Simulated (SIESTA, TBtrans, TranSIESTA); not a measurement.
# C3 chain between two Sb chains (relaxed at zero bias, lead layers held): electron transport, part 2 of 4

How does C3 chain between two Sb chains (relaxed at zero bias, lead layers held) carry current as the voltage rises? The current runs along the third cell vector; the first and last atoms are layers of the leads.

SIESTA 5.4.2, TranSIESTA 5.4.2 and TBtrans 5.4.2; PBEsol, numerical atomic orbitals (SZP), PseudoDojo norm-conserving files converted to PSML; Green functions with half-infinite leads (the session's first sound run).

So far. Step 2 (Relaxing the channel): The path lists 9 of the run's 10 geometries; the energy of the last one is missing from the table. From the first geometry to the last the energy changes by -0.411 eV. Step 3 (Bulk run of the lead): SIESTA lists orbital radii in bohr. The longest on the lead's atoms, 6.78 bohr, is 3.59 Å, so two such orbitals overlap up to 7.17 Å; the nearest atoms of layers two apart are 11.00 Å apart.

### Step 4. The junction at zero bias, case first run

This step: PBEsol, numerical atomic orbitals (SZP), PseudoDojo norm-conserving files converted to PSML; open system by non-equilibrium Green functions (TranSIESTA 5.4.2).

System of this step: C3 chain between two Sb chains as built, then relaxed. The cell holds 13 atoms: 10 Sb and 3 C. Cell: a = 9.000 Å, b = 9.000 Å, c = 31.260 Å, α = 90.0°, β = 90.0°, γ = 90.0°. Regions: left electrode layer, 3 atoms (3 Sb); scattering region, 7 atoms (4 Sb and 3 C); right electrode layer, 3 atoms (3 Sb). Vacuum lies along a and b. The structure's axis is c.

Now the junction itself. A periodic cycle gives a start, then the density is found from Green functions with open boundaries, summed on a complex contour that starts below the deepest valence shell.

The input, DEV.fdf:

```
SystemLabel DEV
NumberOfAtoms 13
NumberOfSpecies 2
%block ChemicalSpeciesLabel
  1 51 Sb
  2 6 C
%endblock ChemicalSpeciesLabel
LatticeConstant 1.0 Ang
%block LatticeVectors
  9.000000 0.000000 0.000000
  0.000000 9.000000 0.000000
  0.000000 0.000000 31.260000
%endblock LatticeVectors
AtomicCoordinatesFormat Ang
%block AtomicCoordinatesAndAtomicSpecies
  4.500000 4.500000 1.375000 1
  4.500000 4.500000 4.125000 1
  4.500000 4.500000 6.875000 1
  4.500000 4.500000 9.486083 1
  4.500000 4.500000 12.366490 1
  4.500000 4.500000 14.315277 2
  4.500000 4.500000 15.621592 2
  4.500000 4.500000 16.928646 2
  4.500000 4.500000 18.876703 1
  4.500000 4.500000 21.772519 1
  4.500000 4.500000 24.385000 1
  4.500000 4.500000 27.135000 1
  4.500000 4.500000 29.885000 1
%endblock AtomicCoordinatesAndAtomicSpecies
XC.Functional GGA
XC.Authors PBEsol
PAO.BasisSize SZP
PAO.EnergyShift 0.01 Ry
PAO.SplitNorm 0.15
Mesh.Cutoff 250 Ry
ElectronicTemperature 300 K
Spin non-polarized
MaxSCFIterations 200
SCF.MustConverge true
SCF.DM.Tolerance 0.002
SCF.H.Tolerance 0.03 eV
TS.SCF.DM.Tolerance 0.0001
TS.SCF.H.Tolerance 2.205e-04 Ry
SCF.Mixer.Method Pulay
SCF.Mixer.Weight 0.1
SCF.Mixer.History 10
WriteMullikenPop 1
%block kgrid.MonkhorstPack
  1 0 0 0.0
  0 1 0 0.0
  0 0 5 0.0
%endblock kgrid.MonkhorstPack
%block TS.Elecs
  Left
  Right
%endblock TS.Elecs
%block TS.Elec.Left
  HS ELEC.TSHS
  DM-init bulk
  chemical-potential Left
  semi-inf-direction -A3
  electrode-position 1
  bulk true
  Eta 0.0001 eV
  Out-of-core true
  tbt.Out-of-core false
%endblock TS.Elec.Left
%block TS.Elec.Right
  HS ELEC.TSHS
  DM-init bulk
  chemical-potential Right
  semi-inf-direction +A3
  electrode-position end -1
  bulk true
  Eta 0.0001 eV
  Out-of-core true
  tbt.Out-of-core false
%endblock TS.Elec.Right
%block TS.ChemPots
  Left
  Right
%endblock TS.ChemPots
%block TS.ChemPot.Left
  mu V/2
  contour.eq
    begin
      C-Left
      T-Left
    end
%endblock TS.ChemPot.Left
%block TS.Contour.C-Left
  part circle
  from -50.0 eV + V/2 to -10 kT + V/2
  points 25
  method g-legendre
%endblock TS.Contour.C-Left
%block TS.Contour.T-Left
  part tail
  from prev to inf
  points 10
  method g-fermi
%endblock TS.Contour.T-Left
%block TS.ChemPot.Right
  mu -V/2
  contour.eq
    begin
      C-Right
      T-Right
    end
%endblock TS.ChemPot.Right
%block TS.Contour.C-Right
  part circle
  from -50.0 eV - V/2 to -10 kT - V/2
  points 25
  method g-legendre
%endblock TS.Contour.C-Right
%block TS.Contour.T-Right
  part tail
  from prev to inf
  points 10
  method g-fermi
%endblock TS.Contour.T-Right
TS.Elecs.Neglect.Principal true
TS.Contours.Eq.Pole 2.5 eV
%block TS.Contours.nEq
  neq
%endblock TS.Contours.nEq
%block TS.Contour.nEq.neq
  part line
  from -|V|/2 - 5 kT to |V|/2 + 5 kT
  delta 0.02 eV
  method mid-rule
%endblock TS.Contour.nEq.neq
SaveElectrostaticPotential true
DM.UseSaveDM true
SolutionMethod transiesta
TS.Voltage 0 eV
TS.SCF.dQ.Converge false
TS.Contours.nEq.Eta 0.005 eV
```

Launch:

```
> OMP_NUM_THREADS=1 mpirun -n 2 siesta DEV.fdf > main.scf0.out
```

Log:

```text
[set-up: chosen lines alone; mixer, timer, moment and ruler lines and repeats of a warning are left out throughout]
                           *  WELCOME TO SIESTA  *
reinit: Reading from file DEV.fdf
reinit: System Label: DEV
Semicore shell(s) with 10 electrons included in the valence for Sb
# WARNING: This information might be incomplete!
siesta: System type = chain
initatomlists: Number of atoms, orbitals, and projectors:     13   167   204
redata: Spin configuration                          = none
redata: Mesh Cutoff                                 =   250.0000 Ry
redata: Max. number of SCF Iter                     =      200
Total number of electrons:   162.000000
siesta: k-grid: Number of k-points = 3
ts: Voltage                                         =    0.0000 Volts
ts: Electronic temperature                          =  300.000000 K
ts: Solution method                                 =    BTD
ts:           >> Electrodes <<
ts: >> Left
ts:   Semi-infinite direction for electrode         = negative wrt. E3
ts:   Chemical shift                                =    0.000000 eV
ts:   Electronic temperature                        =  300.000000 K
ts:   Bulk H, S in electrode region                 =    T
ts: >> Right
ts:   Semi-infinite direction for electrode         = positive wrt. E3
ts:   Chemical shift                                =    0.000000 eV
ts:   Electronic temperature                        =  300.000000 K
ts:   Bulk H, S in electrode region                 =    T
ts:            >> Residual contour <<
ts:    Number of poles                              =   16
ts:          >> Equilibrium contour <<
 Left principal cell is perfect!
 Right principal cell is perfect!
Attempting to read DM, EDM from TSDE file... Failed...
Attempting to read DM from file... Failed...
transiesta: Initialization run using siesta
InitMesh: MESH = 90 x 90 x 300 = 2430000
InitMesh: Mesh cutoff (required, used) =   250.000   254.546 Ry
[...]
iscf     Eharris(eV)        E_KS(eV)     FreeEng(eV)     dDmax    Ef(eV) dHmax(eV)
   scf:    1   -25117.520925   -25138.998492   -25139.010611  1.314759 -3.956656 23.401254
   scf:    2   -25104.875358   -25139.745830   -25139.746865  0.471033 -3.563800 23.128570
   scf:    3   -25152.378886   -25152.772714   -25152.782998  0.258533 -3.969792  4.265025
   scf:    4   -25154.227862   -25153.978200   -25153.988371  0.128658 -4.051088  2.314192
   scf:    5   -25153.753759   -25153.920084   -25153.930411  0.020535 -4.105279  3.374197
   scf:    6   -25153.938066   -25154.075704   -25154.085960  0.051926 -4.457187  1.111020
   scf:    7   -25154.132305   -25154.123732   -25154.134124  0.014784 -4.537813  0.818358
   scf:    8   -25153.954950   -25154.113857   -25154.124609  0.046243 -4.537089  1.321238
   scf:    9   -25154.174211   -25154.161796   -25154.172498  0.021440 -4.569073  0.167737
   scf:   10   -25154.154659   -25154.161609   -25154.172102  0.014689 -4.579236  0.208308
   scf:   11   -25154.162119   -25154.163429   -25154.173993  0.009232 -4.579956  0.206581
   scf:   12   -25154.164242   -25154.164475   -25154.175040  0.004088 -4.579131  0.034780
   scf:   13   -25154.164508   -25154.164510   -25154.175073  0.000709 -4.580451  0.006044
SCF Convergence by DM+H criterion
max |DM_out - DM_in|         :     0.0007089488
max |H_out - H_in|      (eV) :     0.0060443099
SCF cycle converged after 13 iterations
[...]
*  WELCOME TO TRANSIESTA  *
[...]
transiesta: Initializing bulk DM in electrodes.
[...]
transiesta: Charge distribution, target =    162.00000
Total charge                  [Q]  :    162.17836
Device                        [D]  :     70.98648
Left                          [E1] :    44.13194
Left                 / device [C1] :     1.02780
Right                         [E2] :    44.13194
Right                / device [C2] :     1.03214
Other                         [O]  :      0.86806
Excess charge                [dQ]  :  1.78360E-01
ts-q:         D        E1        C1        E2        C2         dQ
ts-q:    71.072    44.132     1.092    44.132     1.095  0.391E+00
[...]
iscf     Eharris(eV)        E_KS(eV)     FreeEng(eV)     dDmax    Ef(eV) dHmax(eV)
ts-scf:    1   -30711.151746   -30708.171069   -30708.171069  0.061997 -4.580451  1.888664
ts-q:    71.046    44.132     1.061    44.132     1.063  0.302E+00
ts-scf:    2   -30706.448919   -30707.385387   -30707.385387  0.043992 -4.580451  1.150592
ts-q:    70.854    44.132     1.042    44.132     1.045  0.722E-01
ts-scf:    3   -30704.572435   -30706.016606   -30706.016606  0.025565 -4.580451  0.716847
ts-q:    70.989    44.132     1.034    44.132     1.037  0.192E+00
ts-scf:    4   -30706.883651   -30706.474874   -30706.474874  0.014497 -4.580451  0.600976
ts-q:    70.981    44.132     1.001    44.132     1.003  0.116E+00
ts-scf:    5   -30704.712717   -30705.596174   -30705.596174  0.014072 -4.580451  0.097240
ts-q:    70.987    44.132     0.999    44.132     1.002  0.119E+00
ts-scf:    6   -30705.582368   -30705.589577   -30705.589577  0.002487 -4.580451  0.061582
ts-q:    70.994    44.132     0.998    44.132     1.000  0.123E+00
ts-scf:    7   -30705.587486   -30705.588892   -30705.588892  0.001903 -4.580451  0.032663
ts-q:    71.000    44.132     0.994    44.132     0.997  0.123E+00
ts-scf:    8   -30705.486367   -30705.537695   -30705.537695  0.002843 -4.580451  0.029170
ts-q:    70.996    44.132     0.997    44.132     0.999  0.124E+00
ts-scf:    9   -30705.633968   -30705.586018   -30705.586018  0.001178 -4.580451  0.030384
ts-q:    71.000    44.132     0.994    44.132     0.996  0.121E+00
ts-scf:   10   -30705.453986   -30705.519944   -30705.519944  0.001284 -4.580451  0.029483
ts-q:    71.001    44.132     0.996    44.132     0.999  0.128E+00
ts-scf:   11   -30705.661430   -30705.591239   -30705.591239  0.000937 -4.580451  0.019969
ts-q:    70.998    44.132     0.996    44.132     0.998  0.124E+00
ts-scf:   12   -30705.529674   -30705.560164   -30705.560164  0.000354 -4.580451  0.002585
ts-q:    70.998    44.132     0.995    44.132     0.998  0.123E+00
ts-scf:   13   -30705.551224   -30705.555664   -30705.555664  0.000057 -4.580451  0.000301
SCF Convergence by DM+H criterion
max |DM_out - DM_in|         :     0.0000565594
max |H_out - H_in|      (eV) :     0.0003012659
     Q(TS) - Q(dev)          :     0.1232998299
SCF cycle converged after 13 iterations
[...]
siesta: E_KS(eV) =           -25156.2936
[...]
Max    1.149088    constrained
[...]
Max    1.149088    constrained
[...]
transiesta: Charge distribution, target =    162.00000
Total charge                  [Q]  :    162.12330
Device                        [D]  :     70.99807
Left                          [E1] :    44.13194
Left                 / device [C1] :     0.99543
Right                         [E2] :    44.13194
Right                / device [C2] :     0.99786
Other                         [O]  :      0.86806
Excess charge                [dQ]  :  1.23300E-01
[...]
siesta: Final energy (eV):
siesta:  Band Struct. =   -3895.921442
siesta:       Kinetic =   14764.965996
siesta:       Hartree =   16848.697054
siesta:         Edftu =       0.000000
siesta:       Eso     =       0.000000
siesta:    Ext. field =       0.000000
siesta:         Exch. =   -5884.227677
siesta:         Corr. =    -390.785865
siesta:     Bulk bias =       0.000000
siesta:   Exch.-corr. =   -6275.013542
siesta:  Ion-electron =  -48434.118087
siesta:       Ion-ion =   -2060.825000
siesta:       Ekinion =       0.000000
siesta: D3 dispersion =       0.000000
siesta:         Total =  -25156.293579
ts:         E-dN  =       0.000000
ts:     Band Stru =   -1662.648586
ts:       Kinetic =    6095.374985
ts:      Ion-elec =  -45313.789160
ts:         Total =  -30705.555664
siesta:         Fermi =      -4.580451
siesta: Atomic forces (eV/Ang):
siesta:      1    0.000000    0.000000   -0.032189
siesta:      2   -0.000000    0.000000   -0.238081
siesta:      3   -0.000000    0.000000   -0.153438
siesta:      4   -0.000000    0.000000    0.186490
siesta:      5   -0.000000    0.000000   -1.047335
siesta:      6    0.000000    0.000000   -1.131764
siesta:      7    0.000000   -0.000000    0.001898
siesta:      8   -0.000000    0.000000    1.149088
siesta:      9    0.000000    0.000000    1.083130
siesta:     10   -0.000000    0.000000   -0.197415
siesta:     11    0.000000    0.000000    0.114220
siesta:     12    0.000000   -0.000000    0.237528
siesta:     13   -0.000000    0.000000    0.031750
siesta: ----------------------------------------
siesta:    Tot   -0.000000    0.000000    0.003883
[...]
WARNING: BASIS_ENTHALPY and BASIS_HARRIS_ENTHALPY files are deprecated. They will be removed in future releases.
[...]
Mulliken Atomic Populations:
Atom #   charge [q] valence [e]  Species
     1    -0.000000   15.000000  Sb
     2     0.002495   14.997505  Sb
     3    -0.066182   15.066182  Sb
     4     0.030913   14.969087  Sb
     5     0.429128   14.570872  Sb
     6    -0.384356    4.384356  C
     7    -0.147334    4.147334  C
     8    -0.384803    4.384803  C
     9     0.429833   14.570167  Sb
    10     0.031908   14.968092  Sb
    11    -0.067379   15.067379  Sb
    12     0.002478   14.997522  Sb
    13    -0.000000   15.000000  Sb
--------------------
 Total    -0.123300
[...]
dhscf: Vacuum level (max, mean) =    0.867966    0.214492 eV
[...]
Job completed
Job completed
```

Elapsed: 32 s, on 2 MPI ranks of Arm Neoverse V1, shared host; peak memory 0.65 GiB.

This step gave:

- orbitals: 167
- excess charge of the open region: 0.123 e

The open region is not held to a fixed charge; it ends 0.12 electron over neutrality, which is much: levels can be shifted. The largest force on an atom between the electrode layers and over 3 Å from them is 1.1 eV/Å.

### Step 5. T(E) at 0 V, case first run

This step: PBEsol, numerical atomic orbitals (SZP), PseudoDojo norm-conserving files converted to PSML; open system by non-equilibrium Green functions (TBtrans 5.4.2).

T(E) comes from the Green function of the saved Hamiltonian with both leads attached, energy by energy.

The input, TBT.fdf:

```
TS.Voltage 0 eV
%block TBT.k
  1 0 0 0.0
  0 1 0 0.0
  0 0 1 0.0
%endblock TBT.k
%block TBT.Contour.line
  from -2.0125 eV to 2.0125 eV
  delta 0.025 eV
  method mid-rule
%endblock TBT.Contour.line
TBT.T.Bulk true
TBT.DOS.Gf true
TBT.T.Eig 3
TBT.Elecs.Eta 0.0001 eV
TBT.DOS.A true
TBT.Current.Orb true
%include DEV.fdf
```

Launch:

```
> OMP_NUM_THREADS=1 mpirun -n 2 tbtrans TBT.fdf > main.tbt0.out
```

Log:

```text
[set-up: chosen lines alone; mixer, timer, moment and ruler lines and repeats of a warning are left out throughout]
                           *  WELCOME TO TBtrans  *
reinit: Reading from file TBT.fdf
reinit: System Label: DEV
tbt: Number of transport k-points = 1
tbt: Electronic temperature (reference)             =  300.0000 K
tbt: No applied bias
tbt:           >> Electrodes <<
tbt: >> Left
tbt:   Chemical shift                               =    0.000000 eV
tbt:   Electronic temperature                       =  300.000000 K
tbt:   Electrode self-energy imaginary Eta          =  0.1000E-03 eV
tbt: >> Right
tbt:   Chemical shift                               =    0.000000 eV
tbt:   Electronic temperature                       =  300.000000 K
tbt:   Electrode self-energy imaginary Eta          =  0.1000E-03 eV
ts:              >> TBtrans contour <<
 Left principal cell is perfect!
 Right principal cell is perfect!
Region (7): [A]-device
  [ 4 -- 10 ]
  [ 1 -- 3 ]
  [ 4 -- 5 ]
  [ 11 -- 13 ]
  [ 9 -- 10 ]
Region (3): [TRI] device region
tbt: [memory] sum of electrode and sparse: 531.402 kB
tbt: Estimated file size of DEV.TBT.nc: 3.016 MB
[...]
Currents (ensure entire Fermi function window):
Left -> Right, V [V] / I [A]:  0.00000     V /  0.00000     A
Left -> Right, V [V] / P [W]:  0.00000     V /  0.00000     W
```

The job ended after 1.6 s (2 MPI ranks; peak memory 0.18 GiB).

Numbers from this step:

* transmission at the Fermi level: 2.002
* open channels of the lead: 2.999
* conductance: 1.990 G₀
* thermopower: 0.7355 μV/K

One spin. The transmission by energy, zero at the Fermi level:

```csv
energy (eV),transmission
-2.000,0.0105
-1.900,0.0104
-1.800,0.0102
-1.700,0.0101
-1.600,0.399
-1.500,1.26
-1.475,1.26
-1.400,1.18
-1.300,1.04
-1.200,0.914
-1.100,0.834
-1.000,0.796
-0.900,0.795
-0.800,0.830
-0.700,0.903
-0.600,1.02
-0.500,1.18
-0.400,1.38
-0.300,1.61
-0.200,1.83
-0.100,1.97
-0.025,2.01
0.000,2.00
0.100,1.93
0.200,1.81
0.300,1.67
0.400,1.56
0.500,1.48
0.600,1.43
0.700,1.41
0.800,1.43
0.900,1.47
1.000,1.54
1.100,1.62
1.200,1.71
1.300,1.80
1.400,1.87
1.500,1.92
1.600,1.95
1.650,1.96
1.700,1.95
1.800,1.91
1.900,1.65
2.000,0.00468
```

Mulliken DOS an atom, one spin over height of the atomic layer and energy from the Fermi level.

Ten even steps from '_' (0.004 states/eV) to '@' (0.711 states/eV), each cell a mean:
```
++--..__..--**
**==::__::==##
**==::__::==**
++==::__::==**
**==::__::==**
**--::__::--**
**--..__..--**
**==......==**
**++......++**
****......****
++%%......%%++
++@@..::..@@++
**%%......%%**
##**......**##
%%++......++@@
@@==..__..==@@
@@--::__::--@@
@@==--__--==@@
%%**++__++**%%
**##++__++##**
______________
______________
```
Columns: height of the atomic layer (Å) from 9.49 to 21.8 (not evenly spaced); rows upwards: energy from the Fermi level (eV) from -2 to 2.

One spin. The open channels of the lead by energy, zero at the Fermi level:

```csv
energy (eV),open channels of the lead
-2.000,1.000
-1.800,1.000
-1.600,2.99
-1.400,3.00
-1.200,3.00
-1.000,3.00
-0.800,3.00
-0.600,3.00
-0.400,3.00
-0.200,3.00
0.000,3.00
0.200,3.00
0.400,3.00
0.600,3.00
0.800,3.00
1.000,3.00
1.200,3.00
1.400,3.00
1.600,3.00
1.800,3.00
2.000,1.00
```

The density of states, device has structure finer than the step of the table below, so its rows give means over 0.1 eV, whole bins alone (the curve runs from -2 to 2 eV). Peaks (eV: height): -1.65: 1.21, -1.55: 3.63.

One spin; device region. Table of density of states, device by energy, zero at the Fermi level; means over each step:

```csv
energy (eV),"density of states, device (states/eV)"
-1.9,0.291
-1.8,0.294
-1.7,0.419
-1.6,2.25
-1.5,3.42
-1.4,2.97
-1.3,2.68
-1.2,2.50
-1.1,2.40
-1.0,2.33
-0.9,2.29
-0.8,2.28
-0.7,2.29
-0.6,2.32
-0.5,2.36
-0.4,2.42
-0.3,2.47
-0.2,2.51
-0.1,2.49
0.0,2.42
0.1,2.32
0.2,2.20
0.3,2.10
0.4,2.02
0.5,1.96
0.6,1.91
0.7,1.89
0.8,1.87
0.9,1.87
1.0,1.87
1.1,1.89
1.2,1.90
1.3,1.93
1.4,1.95
1.5,1.99
1.6,2.03
1.7,2.09
1.8,2.13
1.9,2.05
```

Table of eigenchannel transmission by energy, zero at the Fermi level:

```csv
energy (eV),channel 1,channel 2,channel 3
-2.000,0.0105,9.9e-12,9.9e-12
-1.800,0.0102,7.7e-10,7.7e-10
-1.600,0.194,0.194,0.00992
-1.400,0.587,0.587,0.00952
-1.200,0.452,0.452,0.00906
-1.000,0.394,0.394,0.00855
-0.800,0.411,0.411,0.00801
-0.600,0.505,0.505,0.00747
-0.400,0.687,0.687,0.00696
-0.200,0.911,0.911,0.00648
0.000,0.998,0.998,0.00604
0.200,0.901,0.901,0.00565
0.400,0.778,0.778,0.00532
0.600,0.712,0.712,0.00505
0.800,0.712,0.712,0.00483
1.000,0.766,0.766,0.00467
1.200,0.853,0.853,0.00456
1.400,0.934,0.934,0.00450
1.600,0.973,0.973,0.00449
1.800,0.951,0.951,0.00454
2.000,0.00465,1.6e-5,1.6e-5
```

The conductance is 1.99 G0. The largest eigenchannels at the Fermi level pass 1.00 and 1.00. By hand: With G0 = 2e²/h = 77.48 µS, G = 1.99 × 77.48 µS = 154 µS, a resistance of 6.48 kΩ. Mott's formula S = −(π²k²T/3e) d ln T/dE has the factor 7.33 µV/K × eV at 300 K; T(−0.05 eV) = 2.001 and T(+0.05 eV) = 1.977 give a slope of -0.120 per eV and S ≈ 0.876 µV/K, against 0.735 from the full integral.

[end of part 2 of 4]

[Logs are printed without paths, hosts, clocks, repeated set-up lines and the standing remarks that a program may print on its own settings, such as how far it seeks lower states.]

[Hosts, paths, dates, database ids (printed as entryN), source tags and the programs' standing remarks are cut or masked in the printed files.]

[The hand estimate by Mott's formula is printed only where it lies within 25 % of the full integral.]
